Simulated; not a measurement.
# Quasiparticle gap of MoSi2N4/MoSi2N4 (MoSi2N4 type multilayer), part 3 of 3

How far does one-shot GW move the PBEsol gap of MoSi2N4/MoSi2N4 (MoSi2N4 type multilayer)?

PBEsol, then G0W0 on it, plane waves, PAW. Known limits of the many-body steps: finite bands, screening cutoff and k mesh; no spin-orbit coupling in G0W0; screening cutoff under 40 eV in some runs.

So far. Step 3 (Bands along the symmetry lines): Over mesh and path the gap is 1.677 eV, from k = Γ to k = (0.333, 0.333, 0.000). The least direct gap found is 2.143 eV, at k = (0.333, 0.333, 0.000). The program's warnings for this run: xc potential rough in thin density. Step 4 (G0W0 on the 9×9×1 mesh): Over 8 of 12 irreducible mesh points the G0W0 gap is 2.466 eV, from k = Γ to k = (0.333, 0.333, 0.000). The PBEsol gap of this run on the mesh is 1.677 eV.

## (5) Spin-orbit coupling in PBEsol

This run has two-component orbitals with spin-orbit coupling.

This step: DFT, PBEsol with spin-orbit coupling, plane waves, PAW; PAW set soft_1.

File input.yaml:

```yaml
crystal:
  lattice:
    - [2.8792076796, 0.0, 0.0]
    - [-1.4396038398, 2.4934669933, 0.0]
    - [0.0, 0.0, 56.4]
  atoms:
    - { symbol: Mo, position: [0.0, 0.0, 0.4147479576] }
    - { symbol: "N", position: [0.3333333333, 0.6666666667, 0.4366006737] }
    - { symbol: "N", position: [0.3333333333, 0.6666666667, 0.3928771717] }
    - { symbol: Si, position: [0.3333333333, 0.6666666667, 0.4673375125] }
    - { symbol: Si, position: [0.3333333333, 0.6666666667, 0.362112099] }
    - { symbol: "N", position: [0.6666666667, 0.3333333333, 0.476213252] }
    - { symbol: "N", position: [0.6666666667, 0.3333333333, 0.353048852] }
    - { symbol: Mo, position: [0.0, 0.0, 0.5852520424] }
    - { symbol: "N", position: [0.6666666667, 0.3333333333, 0.6071228283] }
    - { symbol: "N", position: [0.6666666667, 0.3333333333, 0.5633993263] }
    - { symbol: Si, position: [0.6666666667, 0.3333333333, 0.637887901] }
    - { symbol: Si, position: [0.6666666667, 0.3333333333, 0.5326624875] }
    - { symbol: "N", position: [0.3333333333, 0.6666666667, 0.646951148] }
    - { symbol: "N", position: [0.3333333333, 0.6666666667, 0.523786748] }
  periodic: [true, true, false]
kpoints:
  mp_grid: { grid: [9, 9, 1] }
  band_path:
    path: [[0.0, 0.0, 0.0], [0.5, 0.0, 0.0], [0.3333333333, 0.3333333333, 0.0]]
    npoints: 1
hamiltonian:
  xc: pbesol
  pseudopotentials: { kind: paw_fr, paw: { folder: soft_1 }, xc_functional: pbe }
scf:
  occupations: { method: fixed }
  n_extra_bands: 16
magnetization:
  noncollinear: true
  spin_orbit: true
output:
  eigenvalues: true
  forces: true
  stress: true
```

Run with:

```
$ dft run input.yaml --threads 2 --pin off --max-ram 92160MiB --backend cuda --events-out ev --progress --plain --runs-dir out --devices 1 --max-vram 13GiB
```

Numbers of over 12 decimals in the logs are rounded to 6 here.

Log:

```text
[...]
GPUs: using 1 of 1 available (devices: 1).
[...]
non-collinear run that drives no moment, with spin-orbit: no starting moment large enough to seed its density (crystal.atoms[].spin), no starting occupations that ask for one, no magnetisation constraint and no magnetic field, so the semilocal B_xc is pinned to zero
[...]
GPU FFT provider: cuFFT
GPU libraries: cuBLAS 13.8.2, cuFFT 12.4.0, cuSOLVER 12.3.4
Crystal: 14 atoms, lattice volume = 404.907 Å³
Basis set: ecut = 420 eV, 7917 PW (Γ), exchange–correlation on 40×40×768 points (8 copies of the dense FFT grid, shifted against one another)
Bands: 100, of which v1, the nominal top of the filled ones, is band 84 counted from 1 (83 counted from 0)
Symmetry: 12 space group operations + 12 with time reversal
[...]
k-points: 12 of 81
Projection manifold: j_resolved (fully-relativistic pseudo-atomic orbitals)
[...]
GPU buffer pool allocated for 153600 grid points (all kernels)
[...]
SCF iter   1: F=—  HF=-15344.545115 eV  |F-HF|=—  |Δ(HF+E_count)|=         —  Δρ=1.19e-1  dr2=6.72e1  dr2_m=0.00e0 (ungated)  ethr=3.10e-3  |M|=0.00e0 ∫|m|=0.00e0 μB  |m|>n=0.0e0 m-floor=0.0e0 τ_xc=0.0e0  β_m=0.30  ⟨swp⟩=8.4  Hψ=4441  notcnv=0  defer=142
[...]
spin=Noncollinear: Resta preconditioning applied to the charge; magnetization (m_x, m_y, m_z) channels mix plain (no charge-response kernel on spin).
[...]
Free energy (F): -15326.148115 eV
[...]
Internal energy: -15326.148115 eV  (E = F + TS)
E sigma→0 (E₀):  -15326.148115 eV
Fermi energy:    -5.320058 eV
[...]
--- Forces (eV/Å), atoms counted from 1 ---
  atom   1  Mo     0.00000000    -0.00000000    -0.03270728
  atom   2  N      0.00000000    -0.00000000     0.00680008
  atom   3  N      0.00000000    -0.00000000    -0.02243881
  atom   4  Si     0.00000000    -0.00000000     0.00187762
  atom   5  Si     0.00000000    -0.00000000    -0.08948073
  atom   6  N      0.00000000     0.00000000     0.00457565
  atom   7  N      0.00000000     0.00000000    -0.03782675
  atom   8  Mo     0.00000000     0.00000000     0.03270728
  atom   9  N      0.00000000     0.00000000     0.02243881
  atom  10  N     -0.00000000     0.00000000    -0.00680008
  atom  11  Si    -0.00000000     0.00000000     0.08948073
  atom  12  Si     0.00000000     0.00000000    -0.00187762
  atom  13  N      0.00000000    -0.00000000     0.03782675
  atom  14  N     -0.00000000    -0.00000000    -0.00457565
  max |Σ_I F_I| component: 4.63e-17 eV/Å
--- 2D stress c σ (N/m, compression-positive) ---
        7.350791       0.000000       0.000000
        0.000000       7.350791       0.000000
        0.000000       0.000000       0.000000
  P = ½ c Tr σ = 7.3508 N/m
--- Band table (eV; the first three rows and the last of 12) ---
  k-point 0: bands = [... 80 lower, -5.4427, -5.4427, -5.3201, -5.3201, -2.6052, -2.6052, -2.6041, -2.6041, ... 12 higher]
  k-point 1: bands = [... 80 lower, -5.6936, -5.6936, -5.6412, -5.6412, -2.7674, -2.7674, -2.6959, -2.6959, ... 12 higher]
  k-point 2: bands = [... 80 lower, -6.4355, -6.4355, -6.4144, -6.4144, -2.7166, -2.7166, -2.6787, -2.6787, ... 12 higher]
  k-point 11: bands = [... 80 lower, -5.8502, -5.8502, -5.7216, -5.7216, -3.6459, -3.6459, -3.6432, -3.6432, ... 12 higher]
[key lines of the parts left out:]
SCF converged after 12 iterations
Magnetization: |M| = 0.0000 μB,  M = (+0.0000, +0.0000, +0.0000) μB
```

It took 14 s on 1 × NVIDIA H100 80GB HBM3 (shared by 6 runs) with 2 threads of AMD EPYC 7R13 (Zen 3), shared host; peak memory 1.1 GiB; 14 s of CPU time.

Numbers from this step:

- gap: 1.674 eV
- valence top at: Γ
- conduction bottom at: K
- least direct gap: 2.076 eV
- cell height: 56.40 Å
- thickness between outer atoms: 16.58 Å
- ionisation potential (top face): 5.320 eV
- electron affinity (top face): 3.646 eV

Over mesh and listed points the gap is 1.674 eV, from k = Γ to k = (0.333, 0.333, 0.000). The least direct gap found is 2.076 eV, at k = (0.333, 0.333, 0.000). PBEsol+SOC against PBEsol: 1.674 − 1.677 = −0.003 eV, with the same mesh, set of files (read in its fully relativistic form for the spin-orbit run) and cutoff, and both edges at the same k points. The spin-orbit run sees mesh and listed points alone, so its gap is an upper bound: the coupling can move an edge off these points, and the change over the zone, its sign included where it is small, is not known.

## (6) The runs together

Each gap is the least one over the points named; times are wall times on shared hosts, not benchmarks. A G0W0 time includes the run's own self-consistent start. Runs with listed points see these and the mesh alone, so an edge that moves elsewhere is missed. Rows marked * are further runs, not shown as steps, whose inputs differ from the G0W0 step on the same start in the columns given; solver thresholds can differ too.

| level | mesh | files, cutoff | bands summed, screening | points | gap (eV) | valence top | conduction bottom | least direct gap (eV) | time |
| --- | --- | --- | --- | --- | --- | --- | --- | --- | --- |
| PBEsol | 9×9×1 | soft_1 PAW, 420 eV | - | mesh and path | 1.677 | Γ | (0.333, 0.333, 0.000) | 2.143 | 11 s |
| PBEsol+SOC | 9×9×1 | soft_1 PAW, 420 eV | - | mesh and listed points | 1.674 | Γ | (0.333, 0.333, 0.000) | 2.076 | 14 s |
| G0W0@PBEsol* | 9×9×1 | soft_1 PAW, 420 eV | 240, 36 eV | 8 of 12 irreducible mesh points | 2.529 | Γ | (0.333, 0.333, 0.000) | 2.906 | 51 s |
| G0W0@PBEsol | 9×9×1 | soft_1 PAW, 420 eV | 523, 65 eV | 8 of 12 irreducible mesh points | 2.466 | Γ | (0.333, 0.333, 0.000) | 2.874 | 2 min |

## (7) What came out

| Property | Result |
| --- | --- |
| PBEsol gap over mesh and path | 1.677 eV, from k = Γ to k = (0.333, 0.333, 0.000) |
| G0W0@PBEsol gap over 8 of 12 irreducible mesh points | 2.466 eV, from k = Γ to k = (0.333, 0.333, 0.000) |
| PBEsol+SOC gap over mesh and listed points | 1.674 eV |
| GW settings | 9×9×1 mesh, 481 empty bands, screening to 65 eV, PAW set soft_1 files |
| known limits | finite bands, screening cutoff and k mesh; no spin-orbit coupling in G0W0; screening cutoff under 40 eV in some runs |

In words: Over 8 of 12 irreducible mesh points the G0W0 gap is 2.466 eV, from k = Γ to k = (0.333, 0.333, 0.000). The PBEsol gap of this run on the mesh is 1.677 eV. The two states that bound the G0W0 gap lie that far apart at the start, so the correction of the gap is 2.466 − 1.677 = +0.789 eV. The valence state moves by −5.057 − (−5.320) = +0.263 eV and the conduction state by −2.592 − (−3.643) = +1.051 eV, on the run's own scale; with 240 bands the edge states move by +0.603 and +1.455 eV, so the split between the edges depends on the bands and cutoff. Both edges that PBEsol shows over mesh and path lie at k points where levels were corrected. Levels at other points were not corrected, so a lower G0W0 gap elsewhere in the zone is not ruled out. From 240 bands and 36 eV to 523 bands and 65 eV the gap moves by 2.466 − 2.529 = −0.063 eV; bands and screening cutoff rise together, so their parts are not told apart. Two runs can't test a law of convergence, so the limit is not known. PBEsol+SOC against PBEsol: 1.674 − 1.677 = −0.003 eV, with the same mesh, set of files (read in its fully relativistic form for the spin-orbit run) and cutoff, and both edges at the same k points. The spin-orbit run sees mesh and listed points alone, so its gap is an upper bound: the coupling can move an edge off these points, and the change over the zone, its sign included where it is small, is not known. What spin-orbit coupling does to the G0W0 levels was not computed, so no sum with the G0W0 gap is formed. The G0W0 runs are scalar-relativistic. No pair of G0W0 runs that differ in the mesh alone is shown (9×9×1 is a supercell whose nearest images lie 26 Å apart), so the error from the mesh is not known here. G0W0 is shown with one set of atomic data (soft_1 PAW), so the error from the files is not known here. A screening cutoff under 40 eV is crude: G0W0@PBEsol with 240 bands at 36 eV.

[Paths, hosts, dates, memory and timing lines, banners, echoed tables and standing remarks are left out of the program output.]

[Logs are printed without paths, hosts, clocks, repeated set-up lines and the standing remarks that a program may print on its own settings, such as how far it seeks lower states.]

[Runs of the session that timed out or met a known fault of the program may be left out.]

[Cells called generated may have been cut or substituted from an entry of the Crystallography Open Database or the Materials Project.]

[Hosts, paths, dates, database ids (printed as entryN), source tags and the programs' standing remarks are cut or masked in the printed files.]
